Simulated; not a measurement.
# SnPb (model cell, started as rocksalt type): from the cell to its phonons

Aim: the vibrations of SnPb (model cell, started as rocksalt type), their spectra, and whether the structure is stable.

Program: an electronic-structure code. Level of theory: DFT PBEsol, scalar-relativistic, plane waves, PAW; PAW set soft_1. Results are calculated unless marked as measured.

Report form: the programs' logs are mostly left out.

The structure was built from a prototype and need not be the compound's stable phase.

### Step 1. The structure

It takes space group Fm-3m (No. 225, cubic). Conventional cell: a = 5.950 Å, b = 5.950 Å, c = 5.950 Å, α = 90.00°, β = 90.00°, γ = 90.00°. Nearest to Pb lie 6 Sn at 2.98 Å. Nearest to Sn lie 6 Pb at 2.98 Å. Farther neighbours are not listed.

Coordinates:

```cif
data_structure
_symmetry_space_group_name_H-M 'Fm-3m'
_symmetry_Int_Tables_number 225
_cell_length_a 5.9500
_cell_length_b 5.9500
_cell_length_c 5.9500
_cell_angle_alpha 90.000
_cell_angle_beta 90.000
_cell_angle_gamma 90.000
_cell_volume 210.64
loop_
_atom_site_label
_atom_site_type_symbol
_atom_site_symmetry_multiplicity
_atom_site_Wyckoff_symbol
_atom_site_fract_x
_atom_site_fract_y
_atom_site_fract_z
_atom_site_occupancy
Pb1 Pb 4 a 0.00000 0.00000 0.00000 1
Sn1 Sn 4 b 0.50000 0.00000 0.00000 1
```

### Step 2. Rough relaxation

The start is far from rest, so a relaxation with loose tolerances brings it close first.

File input.yaml:

```yaml
crystal:
  lattice:
    - [0.0, 2.975, 2.975]
    - [2.975, 0.0, 2.975]
    - [2.975, 2.975, 0.0]
  atoms:
    - { symbol: Pb, position: [0.0, 0.0, 0.0] }
    - { symbol: Sn, position: [0.5, 0.5, 0.5] }
kpoints:
  mp_grid: { grid: [6, 6, 6] }
hamiltonian:
  xc: pbesol
  pseudopotentials: { kind: paw, paw: { folder: soft_1 }, xc_functional: pbe }
scf:
  occupations: { method: gaussian, width: 0.1 }
output:
  forces: true
  stress: true
  eigenvalues: true
relax:
  adjacent_minimum: "off"
  f_tol: 0.05
  max_steps: 80
  cell: { stress_tol: 0.5 }
```

Run with:

```bash
$ dft run input.yaml --threads 4 --pin off --max-ram 10240MiB --backend cpu --events-out ev --progress --plain --runs-dir out
```

Run time: 1.4 s. Hardware: 4 threads of Arm Neoverse V1, shared host; peak memory 0.33 GiB; 4.4 s of CPU time.

Relaxation path:

```
step  energy less that of the first step (eV)  largest force component (eV/Å)  pressure (GPa)  volume (Å³)
   1                                   0.0000                          0.0000            9.06        52.66
   2                                  -0.1875                          0.0000           -0.33        60.74
  3*                                  -0.1883                          0.0000           -0.33        60.74
```

Relaxation steps marked * repeat the geometry before them on a plane-wave basis chosen anew for their cell, so energy and pressure can jump there.

The run keeps the 48 symmetry operations that it works with, so distortions that break them were not tested.

```
conventional cell, symmetrised  before  after   change
                         a (Å)   5.950  6.240   +4.9 %
                         b (Å)   5.950  6.240   +4.9 %
                         c (Å)   5.950  6.240   +4.9 %
              volume (Å³/atom)   26.33  30.37  +15.3 %
```

Final coordinates:

```cif
data_structure
_symmetry_space_group_name_H-M 'P 1'
_symmetry_Int_Tables_number 1
_cell_length_a 4.4124
_cell_length_b 4.4124
_cell_length_c 4.4124
_cell_angle_alpha 60.000
_cell_angle_beta 60.000
_cell_angle_gamma 60.000
_cell_volume 60.74
loop_
_atom_site_label
_atom_site_type_symbol
_atom_site_fract_x
_atom_site_fract_y
_atom_site_fract_z
_atom_site_occupancy
Pb1 Pb 0.00000 0.00000 0.00000 1
Sn2 Sn 0.50000 0.50000 0.50000 1
```

Numbers from this step:

```yaml
pressure: -0.3332 GPa
volume_per_atom: 30.37 Å³
gap_on_the_k_mesh: 0 eV
```

In this step the volume went from 26.33 to 30.37 Å³/atom.

### Step 3. Bringing the structure to rest

Harmonic phonons are second derivatives at a point where the forces vanish, and they are wanted at zero stress, so atoms and cell are relaxed first.

input.yaml, the sections that differ from step 2:

```yaml
crystal:
  lattice:
    - [0.0, 3.12003125, 3.12003125]
    - [3.12003125, 0.0, 3.12003125]
    - [3.12003125, 3.12003125, 0.0]
  atoms:
    - { symbol: Pb, position: [0.0, 0.0, 0.0] }
    - { symbol: Sn, position: [0.5, 0.5, 0.5] }
kpoints:
  mp_grid: { grid: [12, 12, 12] }
relax:
  adjacent_minimum: "off"
  f_tol: 0.005
  max_steps: 80
  cell: { stress_tol: 0.05 }
# hamiltonian, scf, output: as in step 2
```

Elapsed: 5.4 s, on 4 threads; peak memory 0.41 GiB; 20 s of CPU time.

Relaxation path:

```csv
step,energy less that of the first step (eV),largest force component (eV/Å),pressure (GPa),volume (Å³)
1,0.0000,0.0000,-0.40,60.74
2,-0.0006,0.0000,0.14,60.05
3,-0.0007,0.0000,0.00,60.23
4*,-0.0006,0.0000,0.00,60.23
```

Relaxation steps marked * repeat the geometry before them on a plane-wave basis chosen anew for their cell, so energy and pressure can jump there.

Forces are held to the 48 operations that the run works with; a distortion that breaks them can't arise in this run.

| conventional cell, symmetrised | before | after | change |
| --- | --- | --- | --- |
| a (Å) | 6.240 | 6.222 | -0.3 % |
| b (Å) | 6.240 | 6.222 | -0.3 % |
| c (Å) | 6.240 | 6.222 | -0.3 % |
| volume (Å³/atom) | 30.37 | 30.11 | -0.8 % |

Final coordinates:

```xyz
2
Lattice="0.0000 3.1112 3.1112 3.1112 0.0000 3.1112 3.1112 3.1112 0.0000" Properties=species:S:1:pos:R:3 pbc="T T T"
Pb    0.0000    0.0000    0.0000
Sn    3.1112    3.1112    3.1112
```

Numbers from this step:

- pressure: -0.002567 GPa
- volume per atom: 30.11 Å³

In this step the volume went from 30.37 to 30.11 Å³/atom.

### Step 4. Tight relaxation

Phonons need a cell at rest on their own settings, so the relaxation is repeated with tight tolerances on forces and stress, using the mesh and the filling of the phonon run that follows.

input.yaml, the sections that differ from step 3:

```yaml
crystal:
  lattice:
    - [0.0, 3.1111967091, 3.1111967091]
    - [3.1111967091, 0.0, 3.1111967091]
    - [3.1111967091, 3.1111967091, 0.0]
  atoms:
    - { symbol: Pb, position: [0.0, 0.0, 0.0] }
    - { symbol: Sn, position: [0.5, 0.5, 0.5] }
scf:
  occupations: { method: methfessel_paxton, width: 0.2 }
relax:
  adjacent_minimum: "off"
  f_tol: 0.001
  max_steps: 60
  cell: { stress_tol: 0.01 }
# kpoints, hamiltonian, output: as in step 3
```

Elapsed: 3.2 s, on 4 threads; peak memory 0.41 GiB; 11 s of CPU time.

Little changed from the start: no atom moved by 0.005 Å and no cell edge by 0.1 %.

This step gave:

```
pressure : -0.008070 GPa
```

The forces vanish by symmetry and the pressure is -0.008 GPa, within the tolerances set. The cell now holds 30.11 Å³/atom.

### Step 5. Linear response at the zone centre

The zone centre comes first: it holds the modes that light can see, as far as symmetry allows. No field response is asked, since the mesh shows no gap.

Changes to input.yaml since step 4:

```diff
@@ -16,9 +16,4 @@
 output:
-  forces: true
-  stress: true
   eigenvalues: true
-relax:
-  adjacent_minimum: "off"
-  f_tol: 0.001
-  max_steps: 60
-  cell: { stress_tol: 0.01 }
+phonons:
+  method: dfpt
```

Run time: 14 s. Hardware: 4 threads; peak memory 0.77 GiB.

This step gave:

```
sum-rule residual before enforcement                    : 9.39e-6 eV/Å²
point group                                             : m-3m
highest optical mode at the zone centre (no LO-TO term) : 109.0 cm⁻¹
lowest optical zone-centre mode                         : 109.0 cm⁻¹
```

Patterns of degenerate modes are one choice out of their space. The modes at Γ (shares of kinetic energy by element, %):

```csv
mode,frequency (cm⁻¹),symmetry,Pb %,Sn %
1,0.0,acoustic,64,36
2,0.0,acoustic,64,36
3,0.0,acoustic,64,36
4,109.0,T1u,36,64
5,109.0,T1u,36,64
6,109.0,T1u,36,64
```

Displacements in mode 4 (109.0 cm⁻¹), the largest set to 1:
```
Pb1  0.00  0.00 -0.57
Sn2  0.00  0.00  1.00
```

Before it was imposed, the acoustic sum rule was missed by 9.4e-6 eV/Å². Small misses are needed for a sound result but don't prove that mesh and cutoff are converged. The lowest optical mode is real, 109 cm⁻¹.

### Step 6. Response at finite wavevector

Stability and thermal properties need the whole zone. Linear response on a 4×4×4 q mesh gives force constants as far as a supercell of that size would.

Changes to input.yaml since step 5:

```diff
@@ -19 +19,8 @@
   method: dfpt
+  qmesh: [4, 4, 4]
+  temperatures: { t_max: 1000, t_step: 50 }
+  qpath:
+    path:
+      - [[0.0, 0.0, 0.0], [0.5, 0.0, 0.5], [0.625, 0.25, 0.625]]
+      - [[0.375, 0.375, 0.75], [0.0, 0.0, 0.0], [0.5, 0.5, 0.5], [0.5, 0.25, 0.75], [0.5, 0.0, 0.5]]
+    npoints: 10
```

Wall time 6.9 min (4 threads); peak memory 4.1 GiB; 27 min of CPU time.

This step gave:

```
sum-rule residual before enforcement                    : 9.11e-6 eV/Å²
lowest frequency on the path                            : -26.27 cm⁻¹
highest frequency on the path or at a solved wavevector : 112.9 cm⁻¹
lowest mode on the q mesh (acoustic modes at Γ apart)   : -25.37 cm⁻¹
```

Frequencies (cm⁻¹) solved at each irreducible wavevector; negative means imaginary. Frequencies by wavevector, by row:

```
q in reciprocal lattice units  star  mode 1  mode 2  mode 3  mode 4  mode 5  mode 6
                        0 0 0     1       0       0       0     109     109     109
                     0 0 0.25     8      39      39    48.8    65.8    82.7    82.7
                     0 0 -0.5     4    61.8    61.8    71.1    78.9    78.9    94.6
                  0 0.25 0.25     6     -14     -14    60.1    86.6     104     104
                  0 0.25 -0.5    24    34.7    36.2    42.2      94    96.3   103.7
                 0 0.25 -0.25    12   -16.1    52.8    65.4    77.7    86.1   104.2
                  0 -0.5 -0.5     3   -25.4   -22.9   -22.9   110.2   110.2   112.3
              0.25 -0.5 -0.25     6   -20.6   -20.6    65.9    84.6   109.2   109.2
```

Interpolated from a 4×4×4 q mesh. The phonon branches at the labelled points (cm⁻¹):

```csv
point,branch 1,branch 2,branch 3,branch 4,branch 5,branch 6
Γ,0,0,0,109,109,109
halfway,-14,-14,60,87,104,104
X,-25,-23,-23,110,110,112
halfway,-26,3,9,105,106,112
U,-26,34,45,94,97,113
jump to K,-26,34,45,94,97,113
halfway,-16,56,58,74,75,95
Γ,0,0,0,109,109,109
halfway,39,39,49,66,83,83
L,62,62,71,79,79,95
halfway,38,38,64,82,100,100
W,-21,-21,66,85,109,109
halfway,-25,-24,40,98,107,112
X,-25,-23,-23,110,110,112
```

Tetrahedra on a 20×20×20 mesh, mean over bins of 2 cm-1. Interpolated from a 4×4×4 q mesh. Table of phonon density of states by wavenumber; read off at these points:

| wavenumber (cm⁻¹) | phonon density of states (1/cm⁻¹/cell) |
| --- | --- |
| -27.0 | 1.0e-5 |
| -23.0 | 0.0345 |
| -19.0 | 0.0348 |
| -15.0 | 0.0308 |
| -11.0 | 0.0216 |
| -9.0 | 0.0187 |
| -5.0 | 0.0159 |
| -1.0 | 0.0146 |
| 3.0 | 0.0143 |
| 7.0 | 0.0143 |
| 11.0 | 0.0150 |
| 15.0 | 0.0164 |
| 19.0 | 0.0197 |
| 23.0 | 0.0243 |
| 25.0 | 0.0262 |
| 29.0 | 0.0293 |
| 33.0 | 0.0327 |
| 37.0 | 0.0360 |
| 41.0 | 0.0399 |
| 45.0 | 0.0452 |
| 49.0 | 0.0537 |
| 53.0 | 0.0668 |
| 55.0 | 0.0839 |
| 57.0 | 0.0808 |
| 61.0 | 0.0416 |
| 63.0 | 0.0567 |
| 67.0 | 0.00876 |
| 71.0 | 0.00812 |
| 75.0 | 0.0284 |
| 79.0 | 0.0528 |
| 83.0 | 0.0894 |
| 87.0 | 0.0717 |
| 91.0 | 0.0811 |
| 95.0 | 0.0969 |
| 97.0 | 0.0927 |
| 101.0 | 0.0875 |
| 105.0 | 0.0931 |
| 107.0 | 0.0992 |
| 109.0 | 0.0740 |
| 113.0 | 0.0152 |

The partial phonon density of states has structure finer than the step of the table below, so its rows give means over 5 cm⁻¹, whole bins alone (the curve runs from -36.2 to 126 cm⁻¹). Peaks (cm⁻¹: height): Pb -19.8: 0.0291, 11.8: 0.0193, 30.2: 0.0316, 54.7: 0.0624, 105.8: 0.0334; Sn -19.8: 0.0176, 30.2: 0.0166, 83.3: 0.0663.

Phonopy on the run's constants, 15x15x15 mesh, Gaussian sigma 2.0 cm-1. Interpolated from a 4×4×4 q mesh. The partial phonon density of states by wavenumber; means over each step; values in 1/cm⁻¹/cell:

```
wavenumber (cm⁻¹)       Pb       Sn
              -30   8.7e-4   5.5e-4
              -25   0.0122  0.00751
              -20   0.0270   0.0163
              -15   0.0174   0.0104
              -10  0.00987  0.00590
               -5  0.00398  0.00234
                0  0.00116   6.8e-4
                5  0.00599  0.00348
               10   0.0161  0.00935
               15   0.0151  0.00867
               20   0.0129  0.00730
               25   0.0113  0.00614
               30   0.0283   0.0149
               35   0.0191  0.00955
               40   0.0270   0.0123
               45   0.0340   0.0137
               50   0.0426   0.0130
               55   0.0606   0.0114
               60   0.0511  0.00598
               65   0.0361  0.00363
               70  0.00568  0.00879
               75  0.00328   0.0265
               80  0.00895   0.0531
               85   0.0143   0.0632
               90   0.0190   0.0594
               95   0.0266   0.0645
              100   0.0298   0.0587
              105   0.0324   0.0576
              110   0.0229   0.0384
              115  0.00405  0.00652
              120   3.3e-5   5.2e-5
```

Second derivatives of the energy by pair, one row for each kind of neighbour of each atom listed. Each entry sums the pair over the periodic images of the supercell that the q mesh stands for, and in a polar crystal it holds the long-range dipole part too. Force constants by pair, by row:

| atom | neighbour | distance (Å) | third of the trace (eV/Å²) | along the pair's line (eV/Å²) |
| --- | --- | --- | --- | --- |
| Pb1 | itself | 0 | 3.004 | – |
| Pb1 | Sn | 3.111 | -0.369 | -1.505 |
| Pb1 | Pb | 4.4 | -0.062 | -0.127 |
| Pb1 | Sn | 5.389 | 0.0186 | 0.0213 |
| Pb1 | Pb | 6.222 | 0.0158 | 0.0135 |
| Pb1 | Sn | 6.957 | -0.0231 | -0.0549 |
| Sn2 | itself | 0 | 2.906 | – |
| Sn2 | Pb | 3.111 | -0.369 | -1.505 |
| Sn2 | Sn | 4.4 | -0.0617 | -0.1273 |
| Sn2 | Pb | 5.389 | 0.0186 | 0.0213 |
| Sn2 | Sn | 6.222 | 0.0235 | 0.0282 |
| Sn2 | Pb | 6.957 | -0.0231 | -0.0549 |

Symmetry leaves 8 wavevectors to solve. The lowest mode among them, the acoustic zeros apart, lies at q = (0, -0.5, -0.5) and is imaginary, 25.4i cm⁻¹, so the energy falls along it.

### Step 7. Isotope substitution, element Pb, natural mass 207.2 amu

An isotope changes the mass and not the force constants, so no new electronic calculation is needed; the shifts show which modes move this element.

The same force constants with the mass of Pb changed from 207.200 to 203.973 u (phonopy, no LO-TO term). Both lists are sorted by frequency; levels can cross, so a row need not hold one and the same mode. Modes under 3 cm⁻¹ are left out. Isotope shifts, by row:

```
          q  rank  natural mass (cm⁻¹)  changed mass (cm⁻¹)
      0 0 0     4                  109                109.3
      0 0 0     5                  109                109.3
      0 0 0     6                  109                109.3
   0 0 0.25     1                38.97                39.18
   0 0 0.25     2                38.97                39.18
   0 0 0.25     3                48.75                49.07
   0 0 0.25     4                65.77                65.86
   0 0 0.25     5                82.73                82.93
   0 0 0.25     6                82.73                82.93
   0 0 -0.5     1                61.76                62.24
   0 0 -0.5     2                61.76                62.24
   0 0 -0.5     3                71.08                71.64
   0 0 -0.5     4                78.92                78.92
   0 0 -0.5     5                78.92                78.92
   0 0 -0.5     6                94.58                94.58
0 0.25 0.25     1               -13.98               -14.05
0 0.25 0.25     2               -13.98               -14.05
0 0.25 0.25     3                60.14                60.57
0 0.25 0.25     4                86.63                 86.7
0 0.25 0.25     5                  104                104.3
0 0.25 0.25     6                  104                104.3
```

A mode of this element alone would shift by +0.79 %. The highest zone-centre frequency without the field goes from 109.0 to 109.3 cm⁻¹ (+0.3 %). The product of the frequency ratios over all optical modes at Γ is 1.009; the product rule, (m/m′)^(3k/2) (M′/M)^(3/2) with k = 1 such atoms and M the mass of the cell, gives 1.009.

### Step 8. Isotope substitution, element Sn, natural mass 118.71 amu

The same for Sn, from 118.71 to 123.91 u.

The same force constants with the mass of Sn changed from 118.710 to 123.905 u (phonopy, no LO-TO term). Both lists are sorted by frequency; levels can cross, so a row need not hold one and the same mode. Modes under 3 cm⁻¹ are left out. Isotope shifts, by row:

```csv
q,rank,natural mass (cm⁻¹),changed mass (cm⁻¹)
0 0 0,4,109,107.6
0 0 0,5,109,107.6
0 0 0,6,109,107.6
0 0 0.25,1,38.97,38.7
0 0 0.25,2,38.97,38.7
0 0 0.25,3,48.75,48.57
0 0 0.25,4,65.77,64.62
0 0 0.25,5,82.73,81.53
0 0 0.25,6,82.73,81.53
0 0 -0.5,1,61.76,61.76
0 0 -0.5,2,61.76,61.76
0 0 -0.5,3,71.08,71.08
0 0 -0.5,4,78.92,77.25
0 0 -0.5,5,78.92,77.25
0 0 -0.5,6,94.58,92.58
0 0.25 0.25,1,-13.98,-13.87
0 0.25 0.25,2,-13.98,-13.87
0 0.25 0.25,3,60.14,60.02
0 0.25 0.25,4,86.63,84.97
0 0.25 0.25,5,104,102.6
0 0.25 0.25,6,104,102.6
```

A mode of this element alone would shift by -2.12 %. The highest zone-centre frequency without the field goes from 109.0 to 107.6 cm⁻¹ (-1.3 %). The product of the frequency ratios over all optical modes at Γ is 0.960; the product rule, (m/m′)^(3k/2) (M′/M)^(3/2) with k = 1 such atoms and M the mass of the cell, gives 0.960.

### Step 9. What came out

| Quantity | Value |
| --- | --- |
| space group after relaxation (within 0.01 Å) | Fm-3m |
| volume per atom | 30.1 Å³ |
| electronic character | no gap on this mesh |
| highest optical mode at the zone centre (no LO-TO term) | 109 cm⁻¹ |
| lowest optical zone-centre mode | 109 cm⁻¹ |
| lowest mode on the q mesh (acoustic modes at Γ apart) | -25.4 cm⁻¹ |
| highest frequency on the path or at a solved wavevector | 113 cm⁻¹ |
| imaginary modes on the 4×4×4 q mesh | yes |

In words: Modes are clearly imaginary (beyond 10i cm⁻¹) at 4 of the 8 irreducible wavevectors, most at q = (0, -0.5, -0.5) (25.4i cm⁻¹), so this structure is not a minimum of the energy. The optical modes at Γ form one degenerate level at 109 cm⁻¹. With no gap, or one that is small against the smearing, the frequencies hang on the k mesh and the smearing, most of all near Kohn anomalies. Spin-orbit coupling is left out, which can matter for the heavy elements here. The PAW files were made for PBE and serve the other functionals too. A phonon run warned that its eigensolver left some bands unconverged in a pass. The starting cell was built on a prototype and not taken from a measurement, so the phase need not exist. These are harmonic frequencies at zero temperature: anharmonic shifts, linewidths and thermal expansion are left out.

[Logs are printed without paths, hosts, clocks, repeated set-up lines and the standing remarks that a program may print on its own settings, such as how far it seeks lower states.]

[Hosts, paths, dates, database ids (printed as entryN), source tags and the programs' standing remarks are cut or masked in the printed files.]
